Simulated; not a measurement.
# Metal on semiconductor: SiC/AlN/Zr, part 2 of 3

Aim: where the metal's Fermi level sits in the semiconductor's gap in SiC/AlN/Zr, and what the stack passes. The semiconductor is SiC zinc blende(111), undoped, with its far face capped by hydrogen, and the metal is Zr hcp(0001), with AlN wurtzite(0001) between them (whole bilayers). After relaxation the nearest pair at the metal is Zr–Al at 3.11 Å, at a slant. The common net has a side of 3.097 Å, which strains the semiconductor by +0.0 %, the layer between by -1.1 % and the metal by -4.1 %, against typed lattice constants near PBE's. The first steps treat the bulk crystals alone.

PBE DFT, plane waves, PAW files (the session's first sound run).

So far, transmission at the Fermi level (a spin, zone mean): step 5 (the contact's transmission, atomic planes in the barrier 4 …) 0.00557. Also channels of the lower lead: step 5 0.0278.

## 6. The contact's transmission, atomic planes in the barrier 8, gap between the electrodes 12.7 Å

System of this step: SiC/AlN/Zr. The cell holds 35 atoms: 7 C, 7 Si, 4 N, 4 Al, 12 Zr and 1 H. Its edges and angles: a = 3.097 Å, b = 3.097 Å, c = 73.208 Å, α = 90.0°, β = 90.0°, γ = 120.0°. Regions: left electrode, 14 atoms (7 C and 7 Si); barrier, 8 atoms (4 N and 4 Al); right electrode, 12 atoms (12 Zr). Vacuum lies along c.

A thicker layer between them.

input.yaml reads:

```yaml
crystal:
  lattice:
    - [3.097, 0.0, 0.0]
    - [-1.5485, 2.6820806755, 0.0]
    - [0.0, 0.0, 73.2075762484]
  atoms:
    - { symbol: C, position: [0.66666667, 0.33333333, 0.1106442859] }
    - { symbol: Si, position: [0.0, 0.0, 0.1192787657] }
    - { symbol: C, position: [0.0, 0.0, 0.1451854163] }
    - { symbol: Si, position: [0.33333333, 0.66666667, 0.153819896] }
    - { symbol: C, position: [0.33333333, 0.66666667, 0.1797265466] }
    - { symbol: Si, position: [0.66666667, 0.33333333, 0.1883610263] }
    - { symbol: C, position: [0.66666667, 0.33333333, 0.2142676769] }
    - { symbol: Si, position: [0.0, 0.0, 0.2229021566] }
    - { symbol: C, position: [0.0, 0.0, 0.2488088072] }
    - { symbol: Si, position: [0.33333333, 0.66666667, 0.2574432869] }
    - { symbol: C, position: [0.33333333, 0.66666667, 0.2833499375] }
    - { symbol: Si, position: [0.66666667, 0.33333333, 0.2919844172] }
    - { symbol: C, position: [0.66666667, 0.33333333, 0.3181176681] }
    - { symbol: Si, position: [0.0, 0.0, 0.3260868439] }
    - { symbol: "N", position: [0.0, 0.0, 0.3508671776] }
    - { symbol: Al, position: [0.33333333, 0.66666667, 0.3600745713] }
    - { symbol: "N", position: [0.33333333, 0.66666667, 0.385598317] }
    - { symbol: Al, position: [0.0, 0.0, 0.394848599] }
    - { symbol: "N", position: [0.0, 0.0, 0.4203849407] }
    - { symbol: Al, position: [0.33333333, 0.66666667, 0.4296127392] }
    - { symbol: "N", position: [0.33333333, 0.66666667, 0.4551547769] }
    - { symbol: Al, position: [0.0, 0.0, 0.4647801772] }
    - { symbol: Zr, position: [0.33333333, 0.66666667, 0.4995229676] }
    - { symbol: Zr, position: [0.66666667, 0.33333333, 0.5353534023] }
    - { symbol: Zr, position: [0.33333333, 0.66666667, 0.5725843423] }
    - { symbol: Zr, position: [0.66666667, 0.33333333, 0.6094506911] }
    - { symbol: Zr, position: [0.33333333, 0.66666667, 0.6463170399] }
    - { symbol: Zr, position: [0.66666667, 0.33333333, 0.6831833886] }
    - { symbol: Zr, position: [0.33333333, 0.66666667, 0.7200497374] }
    - { symbol: Zr, position: [0.66666667, 0.33333333, 0.7569160862] }
    - { symbol: Zr, position: [0.33333333, 0.66666667, 0.793782435] }
    - { symbol: Zr, position: [0.66666667, 0.33333333, 0.8306487837] }
    - { symbol: Zr, position: [0.33333333, 0.66666667, 0.8675151325] }
    - { symbol: Zr, position: [0.66666667, 0.33333333, 0.9043814813] }
    - { symbol: H, position: [0.66666667, 0.33333333, 0.0956185187] }
kpoints:
  mp_grid: { grid: [12, 12, 1] }
scf:
  occupations: { method: fermi_dirac, width: 0.1 }
  max_iter: 150
hamiltonian:
  xc: pbe
efield:
  axis: 3
  dipole_correction: true
output:
  transmission:
    kmesh: [18, 18]
    e_range: [-2.5, 2.5]
    de: 0.05
    leads: [[5, 7], [28, 30]]
  dos: { projected: true, e_range: [-6, 5], de: 0.05 }
  write_potential: true
  write_density: true
  volumetric_format: npy
```

Started as:

```console
$ dft run input.yaml --threads 4 --pin off --max-ram 16384MiB --backend cpu --events-out ev --progress --plain --runs-dir out
```

It took 5 min on 4 threads of Arm Neoverse V1, shared host; peak memory 3.3 GiB; 17 min of CPU time.

This step gave:

| Property | Result |
| --- | --- |
| free energy | -60127.2776 eV |
| Fermi energy | 9.902 eV |
| transmission at the Fermi level (a spin, zone mean) | 3.00e-5 |
| potential step in the lower lead | 125.5 meV |
| potential step in the upper lead | 7.1 meV |

One spin. Transmission, zone mean against energy, zero at the Fermi level:

```csv
energy (eV),"transmission, zone mean"
-2.50,8.4e-5
-2.35,3.3e-5
-2.25,1.9e-5
-2.10,7.7e-6
-1.95,1.6e-6
-1.80,2.1e-7
-1.70,0
-1.55,0
-1.40,0
-1.30,0
-1.15,0
-1.00,0
-0.90,0
-0.75,0
-0.60,0
-0.45,0
-0.35,0
-0.20,0
-0.05,1.3e-5
0.00,3.0e-5
0.05,4.0e-5
0.20,2.4e-5
0.35,0
0.45,2.9e-5
0.60,3.3e-4
0.75,5.2e-4
0.90,0.00162
1.00,0.00179
1.15,0.00210
1.30,0.00232
1.40,0.00252
1.55,0.00350
1.70,0.00629
1.80,0.0127
1.95,0.0525
2.00,0.0860
2.10,0.0691
2.25,0.0821
2.35,0.111
2.50,0.115
```

One spin. Open channels, zone mean against energy, zero at the Fermi level:

```csv
energy (eV),lower lead,upper lead
-2.400,0.787,0.833
-2.200,0.620,0.917
-2.000,0.435,0.75
-1.800,0.287,0.590
-1.600,0.0648,0.590
-1.400,0,0.645
-1.200,0,0.787
-1.000,0,0.991
-0.800,0,1.18
-0.600,0,1.32
-0.400,0,0.917
-0.200,0,0.682
0.000,0.0278,0.719
0.200,0.0648,1.13
0.400,0.120,1.21
0.600,0.176,1.16
0.800,0.213,1.10
1.000,0.306,0.991
1.200,0.343,0.840
1.400,0.361,1.02
1.600,0.472,0.997
1.800,0.565,1.13
2.000,0.602,1.29
2.200,0.639,1.20
2.400,0.843,1.13
```

Transmission over k1 and k2. At 0.0000 eV from the Fermi level.

Ten even steps from '_' (0.00 × 1e-3) to '@' (1.63 × 1e-3):
```
__==______________==________________
____________________________________
____________________________________
____________________________________
____________________________________
____________________________________
____________________________________
____________________________________
@@==______________________________==
____________________________________
____________________________________
____________________________________
____________________________________
____________________________________
____________________________________
____________________________________
__________________==______________==
@@________________@@________________
```
Columns: k1 (b1) from -0.5 to 0.444; rows upwards: k2 (b2) from -0.5 to 0.444.

Projected DOS an atom over height of the atomic layer and energy from the Fermi level. Layers: H C Si C Si C Si C Si C Si C Si C Si N Al N Al N Al N Al Zr Zr Zr Zr Zr Zr Zr Zr Zr Zr Zr Zr; projections on atoms miss part of the total, and the computed bands can run out at the top of the range; a column is the mean of 3 neighbouring layers, the last of those left over.

Values in states/eV, 22 rows by 12 columns, each cell a mean:
```
0.17 0.12 0.14 0.19 0.36 0.44 0.29 0.39 0.84 0.82 0.83 1.06
0.14 0.17 0.18 0.17 0.30 0.40 0.19 0.42 0.83 0.82 0.78 1.08
0.04 0.10 0.13 0.12 0.14 0.18 0.10 0.62 1.27 1.17 1.23 1.32
0.03 0.08 0.09 0.11 0.19 0.13 0.02 0.42 1.21 1.21 1.21 1.07
0.02 0.06 0.07 0.08 0.10 0.06 0.01 0.38 1.16 1.27 1.24 1.18
0.01 0.04 0.06 0.04 0.06 0.03 0.01 0.58 1.60 1.56 1.56 1.66
0.00 0.01 0.02 0.03 0.08 0.03 0.01 0.50 1.52 1.64 1.60 1.65
0.00 0.00 0.01 0.04 0.09 0.04 0.01 0.42 0.85 0.74 0.81 1.58
0.00 0.00 0.00 0.00 0.00 0.00 0.02 0.57 1.34 1.39 1.30 1.24
0.00 0.00 0.00 0.00 0.00 0.00 0.02 0.51 1.34 1.29 1.41 1.58
0.03 0.02 0.00 0.00 0.00 0.00 0.01 0.44 1.20 1.23 1.18 1.05
0.14 0.13 0.08 0.05 0.00 0.00 0.01 0.60 1.04 1.03 1.05 1.11
0.23 0.40 0.27 0.28 0.03 0.00 0.01 0.60 1.30 1.29 1.26 1.22
0.23 0.46 0.30 0.34 0.06 0.01 0.04 0.69 1.17 1.16 1.16 1.07
0.36 0.73 0.49 0.63 0.19 0.04 0.16 0.55 0.69 0.72 0.74 0.47
0.31 0.58 0.36 0.63 0.30 0.12 0.41 0.50 0.31 0.35 0.35 0.25
0.33 0.63 0.49 0.62 0.45 0.43 0.69 0.53 0.19 0.17 0.17 0.18
0.35 0.62 0.48 0.59 0.43 0.63 0.84 0.52 0.14 0.15 0.15 0.11
0.31 0.63 0.51 0.59 0.52 0.85 0.45 0.28 0.09 0.09 0.09 0.09
0.31 0.49 0.38 0.54 0.44 0.90 0.46 0.37 0.09 0.09 0.09 0.06
0.32 0.41 0.33 0.45 0.41 0.67 0.29 0.24 0.03 0.04 0.04 0.01
0.38 0.34 0.34 0.42 0.43 0.86 0.31 0.33 0.00 0.00 0.00 0.00
```
Columns: height of the atomic layer (Å) from 7.94 to 64.9 (not evenly spaced); rows upwards: energy from the Fermi level (eV) from -6 to 2.9.

The semiconductor's channels close between -1.55 and -0.15 eV. In the worse lead the potential repeats within 126 meV, which the program flags as too much for a lead, so a field runs through the lead, as a polar stacking gives, or the lead is short. At one or more of this run's solves the program warned of density in the dipole ramp over its bound, where dipole, forces and levels can be off.

## 7. The contact's transmission, atomic planes in the barrier 12, gap between the electrodes 17.79 Å

System of this step: SiC/AlN/Zr. The cell holds 39 atoms: 7 C, 7 Si, 6 N, 6 Al, 12 Zr and 1 H. Its edges and angles: a = 3.097 Å, b = 3.097 Å, c = 78.300 Å, α = 90.0°, β = 90.0°, γ = 120.0°. Regions: left electrode, 14 atoms (7 C and 7 Si); barrier, 12 atoms (6 N and 6 Al); right electrode, 12 atoms (12 Zr). Vacuum lies along c.

input.yaml reads:

```yaml
crystal:
  lattice:
    - [3.097, 0.0, 0.0]
    - [-1.5485, 2.6820806755, 0.0]
    - [0.0, 0.0, 78.2996360864]
  atoms:
    - { symbol: C, position: [0.66666667, 0.33333333, 0.1034487567] }
    - { symbol: Si, position: [0.0, 0.0, 0.1115217103] }
    - { symbol: C, position: [0.0, 0.0, 0.1357435738] }
    - { symbol: Si, position: [0.33333333, 0.66666667, 0.1438165275] }
    - { symbol: C, position: [0.33333333, 0.66666667, 0.168038391] }
    - { symbol: Si, position: [0.66666667, 0.33333333, 0.1761113446] }
    - { symbol: C, position: [0.66666667, 0.33333333, 0.2003332081] }
    - { symbol: Si, position: [0.0, 0.0, 0.2084061618] }
    - { symbol: C, position: [0.0, 0.0, 0.2326280253] }
    - { symbol: Si, position: [0.33333333, 0.66666667, 0.240700979] }
    - { symbol: C, position: [0.33333333, 0.66666667, 0.2649228424] }
    - { symbol: Si, position: [0.66666667, 0.33333333, 0.2729957961] }
    - { symbol: C, position: [0.66666667, 0.33333333, 0.2974295234] }
    - { symbol: Si, position: [0.0, 0.0, 0.3048804398] }
    - { symbol: "N", position: [0.0, 0.0, 0.3280492342] }
    - { symbol: Al, position: [0.33333333, 0.66666667, 0.3366578436] }
    - { symbol: "N", position: [0.33333333, 0.66666667, 0.3605217036] }
    - { symbol: Al, position: [0.0, 0.0, 0.369170412] }
    - { symbol: "N", position: [0.0, 0.0, 0.393046049] }
    - { symbol: Al, position: [0.33333333, 0.66666667, 0.4016737361] }
    - { symbol: "N", position: [0.33333333, 0.66666667, 0.4255546986] }
    - { symbol: Al, position: [0.0, 0.0, 0.434203407] }
    - { symbol: "N", position: [0.0, 0.0, 0.4580790439] }
    - { symbol: Al, position: [0.33333333, 0.66666667, 0.4667067311] }
    - { symbol: "N", position: [0.33333333, 0.66666667, 0.4905876935] }
    - { symbol: Al, position: [0.0, 0.0, 0.4995871253] }
    - { symbol: Zr, position: [0.33333333, 0.66666667, 0.5320704879] }
    - { symbol: Zr, position: [0.66666667, 0.33333333, 0.5655707621] }
    - { symbol: Zr, position: [0.33333333, 0.66666667, 0.6003804626] }
    - { symbol: Zr, position: [0.66666667, 0.33333333, 0.6348492823] }
    - { symbol: Zr, position: [0.33333333, 0.66666667, 0.669318102] }
    - { symbol: Zr, position: [0.66666667, 0.33333333, 0.7037869217] }
    - { symbol: Zr, position: [0.33333333, 0.66666667, 0.7382557414] }
    - { symbol: Zr, position: [0.66666667, 0.33333333, 0.7727245611] }
    - { symbol: Zr, position: [0.33333333, 0.66666667, 0.8071933808] }
    - { symbol: Zr, position: [0.66666667, 0.33333333, 0.8416622005] }
    - { symbol: Zr, position: [0.33333333, 0.66666667, 0.8761310202] }
    - { symbol: Zr, position: [0.66666667, 0.33333333, 0.9105998399] }
    - { symbol: H, position: [0.66666667, 0.33333333, 0.0894001601] }
kpoints:
  mp_grid: { grid: [12, 12, 1] }
scf:
  occupations: { method: fermi_dirac, width: 0.1 }
  max_iter: 150
hamiltonian:
  xc: pbe
efield:
  axis: 3
  dipole_correction: true
output:
  transmission:
    kmesh: [18, 18]
    e_range: [-2.5, 2.5]
    de: 0.05
    leads: [[5, 7], [32, 34]]
  dos: { projected: true, e_range: [-6, 5], de: 0.05 }
  write_potential: true
  write_density: true
  volumetric_format: npy
```

Elapsed: 6.3 min, on 4 threads; peak memory 3.7 GiB; 22 min of CPU time.

The semiconductor's channels close between -1.55 and -0.15 eV. In the worse lead the potential repeats within 125 meV, which the program flags as too much for a lead, so a field runs through the lead, as a polar stacking gives, or the lead is short. At one or more of this run's solves the program warned of density in the dipole ramp over its bound, where dipole, forces and levels can be off.

## 8. Comparing the runs

Times are for 4 threads of Arm Neoverse V1, shared host. The runs compared:

| no. | gap between the electrodes (Å) | potential step in the lower lead (meV) | time | memory (GiB) |
| --- | --- | --- | --- | --- |
| 1 | 7.6 | 124.3 | 4.7 min | 2.9 |
| 2 | 12.7 | 125.5 | 5 min | 3.3 |
| 3 | 17.79 | 124.9 | 6.3 min | 3.7 |

The runs together. Transmission, zone mean against energy, zero at the Fermi level:

```csv
energy (eV),7.6,12.7,17.79
-2.400,0.00832,3.8e-5,8.4e-7
-2.200,0.00373,1.6e-5,3.3e-7
-2.000,6.8e-4,3.6e-6,7.5e-8
-1.800,3.8e-5,2.1e-7,5.8e-9
-1.600,0,0,0
-1.400,0,0,0
-1.200,0,0,0
-1.000,0,0,0
-0.800,0,0,0
-0.600,0,0,0
-0.400,0,0,0
-0.200,0,0,0
0.000,0.00557,3.0e-5,8.3e-7
0.100,0.0179,9.8e-5,3.0e-6
0.200,0.00241,2.4e-5,6.6e-7
0.400,0,0,0
0.600,0.0181,3.3e-4,5.5e-6
0.800,0.0191,5.9e-4,7.0e-6
1.000,0.0210,0.00179,5.1e-5
1.200,0.0200,0.00268,1.5e-4
1.400,0.0215,0.00252,3.1e-4
1.600,0.0255,0.00407,0.00359
1.800,0.0405,0.0127,0.00252
2.000,0.0836,0.0860,0.00750
2.100,0.118,0.0691,0.0277
2.200,0.106,0.0742,0.0665
2.350,0.106,0.111,0.0781
2.400,0.0921,0.116,0.0825
```

[end of part 2 of 3]

[Logs are printed without paths, hosts, clocks, repeated set-up lines and the standing remarks that a program may print on its own settings, such as how far it seeks lower states.]

[Hosts, paths, dates, database ids (printed as entryN), source tags and the programs' standing remarks are cut or masked in the printed files.]
